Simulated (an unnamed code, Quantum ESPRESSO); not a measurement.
# Work function of Pd(100), 7 layers, part 3 of 6

How much energy does it take to lift an electron out of Pd(100), 7 layers, and how far do the settings matter?

Quantum ESPRESSO 7.5; plane-wave DFT, PBE, GBRV ultrasoft pseudopotentials; cross-check by the unnamed code with PAW datasets.

So far. Step 5 (Planar and running averages): Where the running mean is not flat inside, average.x's window, rounded to the grid, doesn't match the spacings there. Step 6 (Valence density): The density integrates to 112.000 electrons, as the 112 of the input ask.

### 7. Projections on atomic orbitals

Projections on atomic orbitals tell which layers and orbitals hold the states near the zero of energy.

Contents of pdos.in:

```
&projwfc
  prefix = 'scf'
  outdir = './out'
  filpdos = 'pdos'
  Emin = -1.359
  Emax = 10.641
  DeltaE = 0.1
  ngauss = 0
  degauss = 0.01
/
```

Started as:

```
OMP_NUM_THREADS=1 mpirun -n 8 projwfc.x -in pdos.in > pdos.out
```

Log:

```text
[banner, memory and clock lines left out]
Program PROJWFC v.7.5 starts

          URL

     ./out/scf.save/

     IMPORTANT: XC functional enforced from input :
     Exchange-correlation= PBE
                           (   1   4   3   4   0   0   0)
     Any further DFT definition will be discarded
     Please, verify this is what you really want

     negative rho (up, down):  5.458E-01 0.000E+00

     Gaussian broadening (read from input): ngauss,degauss=   0    0.010000

     Calling projwave ....
     one sub-group per band group will be used

     linear algebra parallelized on   4 procs

  Problem Sizes
  natomwfc =           84
  nx       =           42
  nbnd     =           67
  nkstot   =           21
  npwx     =          870
  nkb      =          126

     Atomic states used for projection
     (read from pseudopotential files):

     state #   1: atom   1 (Pd ), wfc  1 (l=1 m= 1)
     state #   2: atom   1 (Pd ), wfc  1 (l=1 m= 2)
     state #   3: atom   1 (Pd ), wfc  1 (l=1 m= 3)
     state #   4: atom   1 (Pd ), wfc  2 (l=2 m= 1)
     state #   5: atom   1 (Pd ), wfc  2 (l=2 m= 2)
     state #   6: atom   1 (Pd ), wfc  2 (l=2 m= 3)
     state #   7: atom   1 (Pd ), wfc  2 (l=2 m= 4)
     state #   8: atom   1 (Pd ), wfc  2 (l=2 m= 5)
     state #   9: atom   1 (Pd ), wfc  3 (l=0 m= 1)
     state #  10: atom   1 (Pd ), wfc  4 (l=1 m= 1)
     state #  11: atom   1 (Pd ), wfc  4 (l=1 m= 2)
     state #  12: atom   1 (Pd ), wfc  4 (l=1 m= 3)
     state #  13: atom   2 (Pd ), wfc  1 (l=1 m= 1)
     state #  14: atom   2 (Pd ), wfc  1 (l=1 m= 2)
     state #  15: atom   2 (Pd ), wfc  1 (l=1 m= 3)
     state #  16: atom   2 (Pd ), wfc  2 (l=2 m= 1)
     state #  17: atom   2 (Pd ), wfc  2 (l=2 m= 2)
     state #  18: atom   2 (Pd ), wfc  2 (l=2 m= 3)
     state #  19: atom   2 (Pd ), wfc  2 (l=2 m= 4)
     state #  20: atom   2 (Pd ), wfc  2 (l=2 m= 5)
     state #  21: atom   2 (Pd ), wfc  3 (l=0 m= 1)
     state #  22: atom   2 (Pd ), wfc  4 (l=1 m= 1)
     state #  23: atom   2 (Pd ), wfc  4 (l=1 m= 2)
     state #  24: atom   2 (Pd ), wfc  4 (l=1 m= 3)
     state #  25: atom   3 (Pd ), wfc  1 (l=1 m= 1)
     state #  26: atom   3 (Pd ), wfc  1 (l=1 m= 2)
     state #  27: atom   3 (Pd ), wfc  1 (l=1 m= 3)
     state #  28: atom   3 (Pd ), wfc  2 (l=2 m= 1)
     state #  29: atom   3 (Pd ), wfc  2 (l=2 m= 2)
     state #  30: atom   3 (Pd ), wfc  2 (l=2 m= 3)
     state #  31: atom   3 (Pd ), wfc  2 (l=2 m= 4)
     state #  32: atom   3 (Pd ), wfc  2 (l=2 m= 5)
     state #  33: atom   3 (Pd ), wfc  3 (l=0 m= 1)
     state #  34: atom   3 (Pd ), wfc  4 (l=1 m= 1)
     state #  35: atom   3 (Pd ), wfc  4 (l=1 m= 2)
     state #  36: atom   3 (Pd ), wfc  4 (l=1 m= 3)
     state #  37: atom   4 (Pd ), wfc  1 (l=1 m= 1)
     state #  38: atom   4 (Pd ), wfc  1 (l=1 m= 2)
     state #  39: atom   4 (Pd ), wfc  1 (l=1 m= 3)
     state #  40: atom   4 (Pd ), wfc  2 (l=2 m= 1)
     state #  41: atom   4 (Pd ), wfc  2 (l=2 m= 2)
     state #  42: atom   4 (Pd ), wfc  2 (l=2 m= 3)
     state #  43: atom   4 (Pd ), wfc  2 (l=2 m= 4)
     state #  44: atom   4 (Pd ), wfc  2 (l=2 m= 5)
     state #  45: atom   4 (Pd ), wfc  3 (l=0 m= 1)
     state #  46: atom   4 (Pd ), wfc  4 (l=1 m= 1)
     state #  47: atom   4 (Pd ), wfc  4 (l=1 m= 2)
     state #  48: atom   4 (Pd ), wfc  4 (l=1 m= 3)
     state #  49: atom   5 (Pd ), wfc  1 (l=1 m= 1)
     state #  50: atom   5 (Pd ), wfc  1 (l=1 m= 2)
     state #  51: atom   5 (Pd ), wfc  1 (l=1 m= 3)
     state #  52: atom   5 (Pd ), wfc  2 (l=2 m= 1)
     state #  53: atom   5 (Pd ), wfc  2 (l=2 m= 2)
     state #  54: atom   5 (Pd ), wfc  2 (l=2 m= 3)
     state #  55: atom   5 (Pd ), wfc  2 (l=2 m= 4)
     state #  56: atom   5 (Pd ), wfc  2 (l=2 m= 5)
     state #  57: atom   5 (Pd ), wfc  3 (l=0 m= 1)
     state #  58: atom   5 (Pd ), wfc  4 (l=1 m= 1)
     state #  59: atom   5 (Pd ), wfc  4 (l=1 m= 2)
     state #  60: atom   5 (Pd ), wfc  4 (l=1 m= 3)
     state #  61: atom   6 (Pd ), wfc  1 (l=1 m= 1)
     state #  62: atom   6 (Pd ), wfc  1 (l=1 m= 2)
     state #  63: atom   6 (Pd ), wfc  1 (l=1 m= 3)
     state #  64: atom   6 (Pd ), wfc  2 (l=2 m= 1)
     state #  65: atom   6 (Pd ), wfc  2 (l=2 m= 2)
     state #  66: atom   6 (Pd ), wfc  2 (l=2 m= 3)
     state #  67: atom   6 (Pd ), wfc  2 (l=2 m= 4)
     state #  68: atom   6 (Pd ), wfc  2 (l=2 m= 5)
     state #  69: atom   6 (Pd ), wfc  3 (l=0 m= 1)
     state #  70: atom   6 (Pd ), wfc  4 (l=1 m= 1)
     state #  71: atom   6 (Pd ), wfc  4 (l=1 m= 2)
     state #  72: atom   6 (Pd ), wfc  4 (l=1 m= 3)
     state #  73: atom   7 (Pd ), wfc  1 (l=1 m= 1)
     state #  74: atom   7 (Pd ), wfc  1 (l=1 m= 2)
     state #  75: atom   7 (Pd ), wfc  1 (l=1 m= 3)
     state #  76: atom   7 (Pd ), wfc  2 (l=2 m= 1)
     state #  77: atom   7 (Pd ), wfc  2 (l=2 m= 2)
     state #  78: atom   7 (Pd ), wfc  2 (l=2 m= 3)
     state #  79: atom   7 (Pd ), wfc  2 (l=2 m= 4)
     state #  80: atom   7 (Pd ), wfc  2 (l=2 m= 5)
     state #  81: atom   7 (Pd ), wfc  3 (l=0 m= 1)
     state #  82: atom   7 (Pd ), wfc  4 (l=1 m= 1)
     state #  83: atom   7 (Pd ), wfc  4 (l=1 m= 2)
     state #  84: atom   7 (Pd ), wfc  4 (l=1 m= 3)

[... projections of each state ...]
Lowdin Charges:

     Atom #   1: total charge =  15.9649, s =  0.3050,
     Atom #   1: total charge =  15.9649, p =  6.5828, pz=  2.1291, px=  2.2268, py=  2.2268,
     Atom #   1: total charge =  15.9649, d =  9.0771, dz2=  1.8728, dxz=  1.8425, dyz=  1.8425, dx2-y2=  1.6714, dxy=  1.8479,
     Atom #   2: total charge =  16.0242, s =  0.2640,
     Atom #   2: total charge =  16.0242, p =  6.8036, pz=  2.2800, px=  2.2618, py=  2.2618,
     Atom #   2: total charge =  16.0242, d =  8.9566, dz2=  1.8640, dxz=  1.7396, dyz=  1.7396, dx2-y2=  1.7323, dxy=  1.8812,
     Atom #   3: total charge =  15.9888, s =  0.2591,
     Atom #   3: total charge =  15.9888, p =  6.7736, pz=  2.2601, px=  2.2567, py=  2.2567,
     Atom #   3: total charge =  15.9888, d =  8.9561, dz2=  1.8524, dxz=  1.7495, dyz=  1.7495, dx2-y2=  1.7420, dxy=  1.8627,
     Atom #   4: total charge =  15.9959, s =  0.2582,
     Atom #   4: total charge =  15.9959, p =  6.7765, pz=  2.2583, px=  2.2591, py=  2.2591,
     Atom #   4: total charge =  15.9959, d =  8.9612, dz2=  1.8657, dxz=  1.7448, dyz=  1.7448, dx2-y2=  1.7515, dxy=  1.8544,
     Atom #   5: total charge =  15.9888, s =  0.2591,
     Atom #   5: total charge =  15.9888, p =  6.7736, pz=  2.2601, px=  2.2567, py=  2.2567,
     Atom #   5: total charge =  15.9888, d =  8.9561, dz2=  1.8524, dxz=  1.7495, dyz=  1.7495, dx2-y2=  1.7420, dxy=  1.8627,
     Atom #   6: total charge =  16.0242, s =  0.2640,
     Atom #   6: total charge =  16.0242, p =  6.8036, pz=  2.2800, px=  2.2618, py=  2.2618,
     Atom #   6: total charge =  16.0242, d =  8.9566, dz2=  1.8640, dxz=  1.7396, dyz=  1.7396, dx2-y2=  1.7323, dxy=  1.8812,
     Atom #   7: total charge =  15.9649, s =  0.3050,
     Atom #   7: total charge =  15.9649, p =  6.5828, pz=  2.1291, px=  2.2268, py=  2.2268,
     Atom #   7: total charge =  15.9649, d =  9.0771, dz2=  1.8728, dxz=  1.8425, dyz=  1.8425, dx2-y2=  1.6714, dxy=  1.8479,
     Spilling Parameter:   0.0004
```

Read from the output:

- spilling of the projection: 4.00e-4

Projected DOS an atom over height of the atomic layer and energy from the Fermi level. Columns are the atomic layers from the bottom up.

Ten even steps from '0' (0.00 states/eV) to '9' (2.94 states/eV), each cell a mean:
```
0000000
1111111
1111111
6666666
9767679
9655569
9576759
9555559
7666667
6798976
5665665
5645465
5855585
2776772
0367630
0122210
0000000
0000000
0000000
0000000
0000000
0000000
```
Columns: height of the atomic layer (Å) from 7.89 to 19.8; rows upwards: energy from the Fermi level (eV) from -8.00 to 1.50.

The atomic orbitals miss 0.0 % of the occupied states; for empty states the projections can miss much more.

### 8. Ground state: open boundaries by the effective screening medium

Open boundaries by another road: assume_isolated = 'esm' with bc1, the slab centred on z = 0.

Contents of esm.in:

```
&control
  prefix = 'esm'
  outdir = './out'
  pseudo_dir = './pseudo'
  calculation = 'scf'
  tprnfor = .true.
/
&system
  ibrav = 0
  nat = 7
  ntyp = 1
  ecutwfc = 40
  ecutrho = 200
  occupations = 'smearing'
  smearing = 'mv'
  degauss = 0.02
  assume_isolated = 'esm'
  esm_bc = 'bc1'
/
&electrons
  conv_thr = 1e-07
  mixing_beta = 0.4
  electron_maxstep = 120
  mixing_mode = 'local-TF'
/
ATOMIC_SPECIES
  Pd  106.4200  pd_pbe_v1.4.uspp.F.UPF
CELL_PARAMETERS angstrom
  2.75064537881567 0.00000000000000 0.00000000000000
  0.00000000000000 2.75064537881567 0.00000000000000
  0.00000000000000 0.00000000000000 27.67000000000000
ATOMIC_POSITIONS crystal
  Pd  0.000000000000 0.000000000000 -0.214860257300
  Pd  0.500000000000 0.500000000000 -0.142955007000
  Pd  0.000000000000 0.000000000000 -0.070292735800
  Pd  0.500000000000 0.500000000000 0.000000000000
  Pd  0.000000000000 0.000000000000 0.070292735800
  Pd  0.500000000000 0.500000000000 0.142955007000
  Pd  0.000000000000 0.000000000000 0.214860257300
K_POINTS automatic
  10 10 1 0 0 0
```

Started as:

```
OMP_NUM_THREADS=1 mpirun -n 8 pw.x -nk 4 -in esm.in > esm.out
```

Log:

```text
[banner, memory and clock lines left out]
Program PWSCF v.7.5 starts
[citation notice left out]

[...]
Message from routine setup:
[...]
bravais-lattice index     =            0
     lattice parameter (alat)  =       5.1980  a.u.
     unit-cell volume          =    1412.7814 (a.u.)^3
     number of atoms/cell      =            7
     number of atomic types    =            1
     number of electrons       =       112.00
     number of Kohn-Sham states=           67
     kinetic-energy cutoff     =      40.0000  Ry
     charge density cutoff     =     200.0000  Ry
     scf convergence threshold =      1.0E-07
     mixing beta               =       0.4000
     number of iterations used =            8  local-TF  mixing
     Exchange-correlation=  SLA  PW   PBX  PBC
                           (   1   4   3   4   0   0   0)

     Effective Screening Medium Method
     Boundary Conditions: Vacuum-Slab-Vacuum
     total charge in unit cell        =   0.0000
     grid points for fit at edges     =        4

[...]
PseudoPot. # 1 for Pd read from file:
     ./pseudo/pd_pbe_v1.4.uspp.F.UPF
     Pseudo is Ultrasoft + core correction, Zval = 16.0
     Generated by new atomic code, or converted to UPF format
     Using radial grid of  887 points,  6 beta functions with:
                l(1) =   0
                l(2) =   0
                l(3) =   1
                l(4) =   1
                l(5) =   2
                l(6) =   2
     Q(r) pseudized with  8 coefficients,  rinner =    1.130   1.130   1.130
                                                       1.130   1.130

     atomic species   valence    mass     pseudopotential
     Pd               16.00   106.42000     Pd( 1.00)

     16 Sym. Ops., with inversion, found

[...]
number of k points=    21  Marzari-Vanderbilt smearing, width (Ry)=  0.0200
[...]
Dense  grid:    67511 G-vectors     FFT dimensions: (  24,  24, 240)

     Smooth grid:    48415 G-vectors     FFT dimensions: (  24,  24, 216)

     Initial potential from superposition of free atoms

     starting charge     108.5000, renormalised to     112.0000

     negative rho (up, down):  5.408E-01 0.000E+00
     Starting wfcs are   84 randomized atomic wfcs

     Self-consistent Calculation

     iteration #  1     ecut=    40.00 Ry     beta= 0.40
     Davidson diagonalization with overlap
     c_bands:  1 eigenvalues not converged
     ethr =  1.00E-02,  avg # of iterations =  6.9

     negative rho (up, down):  5.459E-01 0.000E+00

     total energy              =   -1390.89940742 Ry
     estimated scf accuracy    <      17.30122495 Ry

     iteration #  2     ecut=    40.00 Ry     beta= 0.40
[...]
negative rho (up, down):  5.451E-01 0.000E+00

[...]
total energy              =   -1390.59841066 Ry
     estimated scf accuracy    <       3.53663259 Ry

     iteration #  3     ecut=    40.00 Ry     beta= 0.40
[...]
negative rho (up, down):  5.554E-01 0.000E+00

[...]
total energy              =   -1390.35197255 Ry
     estimated scf accuracy    <       2.33540787 Ry

     iteration #  4     ecut=    40.00 Ry     beta= 0.40
[...]
negative rho (up, down):  5.636E-01 0.000E+00

[...]
total energy              =   -1390.55447593 Ry
     estimated scf accuracy    <       0.26180973 Ry

     iteration #  5     ecut=    40.00 Ry     beta= 0.40
[...]
c_bands:  1 eigenvalues not converged
[...]
negative rho (up, down):  5.659E-01 0.000E+00

[...]
total energy              =   -1390.76728184 Ry
     estimated scf accuracy    <       0.17481978 Ry

     iteration #  6     ecut=    40.00 Ry     beta= 0.40
[...]
c_bands:  5 eigenvalues not converged
[...]
negative rho (up, down):  5.805E-01 0.000E+00

[...]
total energy              =   -1390.77198067 Ry
     estimated scf accuracy    <       0.02698122 Ry

[...]
iteration # 23     ecut=    40.00 Ry     beta= 0.40
[...]
c_bands:  1 eigenvalues not converged
[...]
negative rho (up, down):  5.458E-01 0.000E+00

[...]
total energy              =   -1390.80722265 Ry
     estimated scf accuracy    <       0.00000080 Ry

     iteration # 24     ecut=    40.00 Ry     beta= 0.40
[...]
c_bands:  1 eigenvalues not converged
[...]
negative rho (up, down):  5.458E-01 0.000E+00

[...]
total energy              =   -1390.80719485 Ry
     estimated scf accuracy    <       0.00000105 Ry

     iteration # 25     ecut=    40.00 Ry     beta= 0.40
[...]
c_bands:  1 eigenvalues not converged
[...]
negative rho (up, down):  5.458E-01 0.000E+00

[...]
total energy              =   -1390.80718677 Ry
     estimated scf accuracy    <       0.00000018 Ry

     iteration # 26     ecut=    40.00 Ry     beta= 0.40
[...]
c_bands:  1 eigenvalues not converged
[...]
negative rho (up, down):  5.458E-01 0.000E+00

[...]
End of self-consistent calculation

          k = 0.0000 0.0000 0.0000 (  6081 PWs)   bands (ev):

   -55.1560 -55.0601 -54.9588 -54.9431 -54.9431 -54.8931 -54.8931 -54.8814
   -54.8413 -54.8413 -54.8271 -54.7912 -54.7912 -54.7872 -54.7872 -54.4091
   -54.4091 -54.4090 -54.4090 -54.3036 -54.3036 -11.9942 -11.2910 -10.4991
   -10.3453 -10.0833 -10.0421  -9.7328  -9.5847  -9.5528  -9.4024  -8.9938
    -8.5369  -8.2398  -8.0661  -7.7933  -7.7933  -7.3788  -7.3788  -6.9268
    -6.9210  -6.9210  -6.8822  -6.6184  -6.4988  -6.3408  -6.3408  -6.2507
    -6.0118  -5.9571  -5.8078  -5.6907  -5.6907  -5.5948  -5.3499  -5.2190
    -5.2190  -5.1573  -5.1326  -4.9438  -4.9438  -4.5057  -3.2256  -2.3521
    -0.3277   0.1793   1.0690

          k = 0.0000 0.1000 0.0000 (  6065 PWs)   bands (ev):

   -55.1485 -55.0642 -54.9766 -54.9544 -54.9384 -54.9044 -54.8930 -54.8905
   -54.8426 -54.8409 -54.8402 -54.8096 -54.8022 -54.7902 -54.7868 -54.4294
   -54.4294 -54.4076 -54.4076 -54.3018 -54.3018 -11.7599 -11.0796 -10.3182
   -10.2022  -9.9353  -9.8972  -9.5890  -9.4336  -9.4313  -9.2380  -8.8751
    -8.4558  -8.1819  -7.9637  -7.8340  -7.7382  -7.5047  -7.4289  -7.3785
    -7.0608  -6.9875  -6.6472  -6.6460  -6.5130  -6.5057  -6.4447  -6.3123
    -6.0706  -6.0395  -5.9809  -5.8308  -5.7943  -5.5722  -5.5101  -5.4265
    -5.2605  -5.2539  -5.1299  -5.0803  -4.9496  -3.8381  -2.5845  -1.5831
    -0.1209   0.4156   1.2767

[...]
the Fermi energy is    -5.1239 ev

!    total energy              =   -1390.80718570 Ry
     estimated scf accuracy    <       0.00000004 Ry
     smearing contrib. (-TS)   =       0.00127494 Ry
     internal energy E=F+TS    =   -1390.80846064 Ry

     The total energy is F=E-TS. E is the sum of the following terms:
     one-electron contribution =   50237.57641345 Ry
     hartree contribution      =  -25119.36361099 Ry
     xc contribution           =    -219.39177892 Ry
     ewald contribution        =  -26289.62948418 Ry

     convergence has been achieved in  26 iterations

     negative rho (up, down):  5.458E-01 0.000E+00

     Forces acting on atoms (cartesian axes, Ry/au):

     atom    1 type  1   force =     0.00000000    0.00000000    0.00052307
     atom    2 type  1   force =     0.00000000    0.00000000   -0.00068770
     atom    3 type  1   force =     0.00000000    0.00000000   -0.01418279
     atom    4 type  1   force =     0.00000000    0.00000000    0.00000000
     atom    5 type  1   force =     0.00000000    0.00000000    0.01418279
     atom    6 type  1   force =     0.00000000    0.00000000    0.00068770
     atom    7 type  1   force =     0.00000000    0.00000000   -0.00052307

     Total force =     0.020095     Total SCF correction =     0.001053

[...]
```

Numbers from this step:

* Fermi energy: -5.124 eV
* vacuum line at the lower end of the cell, over the Fermi level: 5.124 eV
* vacuum line at the upper end of the cell, over the Fermi level: 5.124 eV

The potential energy, planar mean oscillates, so the rows of the table below give means over windows of 1.96 Å about each position, cut where the curve ends. Its maxima inside the range that stand out by 2 % of the span (Å: eV): -5.0: -0.790, -3.0: -0.906, -0.9: -1.66, 0.9: -1.66, 3.0: -0.906, 5.0: -0.790. Its minima: -6.0: -9.59, -3.9: -9.70, -2.0: -9.82, 0.0: -9.84, 2.0: -9.82, 3.9: -9.70, 6.0: -9.59.

Electrostatic potential energy of an electron; zero at the Fermi level. Table of potential energy, planar mean by z; means over each step:

| z (Å) | potential energy, planar mean (eV) |
| --- | --- |
| -12.86 | 5.12 |
| -10.90 | 5.12 |
| -8.94 | 5.08 |
| -6.98 | -0.157 |
| -5.02 | -5.49 |
| -3.06 | -5.55 |
| -1.10 | -6.06 |
| 0.86 | -6.06 |
| 2.82 | -5.56 |
| 4.78 | -5.51 |
| 6.74 | -1.90 |
| 8.70 | 5.05 |
| 10.66 | 5.12 |
| 12.62 | 5.12 |

The vacuum levels are read from the outermost 0.7 Å of the cell on either side.

The run needed 26 iterations to bring the estimated error under 1e-07 Ry; the largest force on any atom, held or free, is 0.36 eV/Å.

The upper level is 5.124 eV against 5.123 eV from the periodic run.

(Continued in part 4 of 6.)

[Logs are printed without paths, hosts, clocks, repeated set-up lines and the standing remarks that a program may print on its own settings, such as how far it seeks lower states.]

[Hosts, paths, dates, database ids (printed as entryN), source tags and the programs' standing remarks are cut or masked in the printed files.]

[Maps of the electrostatic potential energy from the unnamed code leave out the sawtooth potential of an applied field or a dipole correction, so their vacuum need not be flat; planar profiles and work functions include it.]
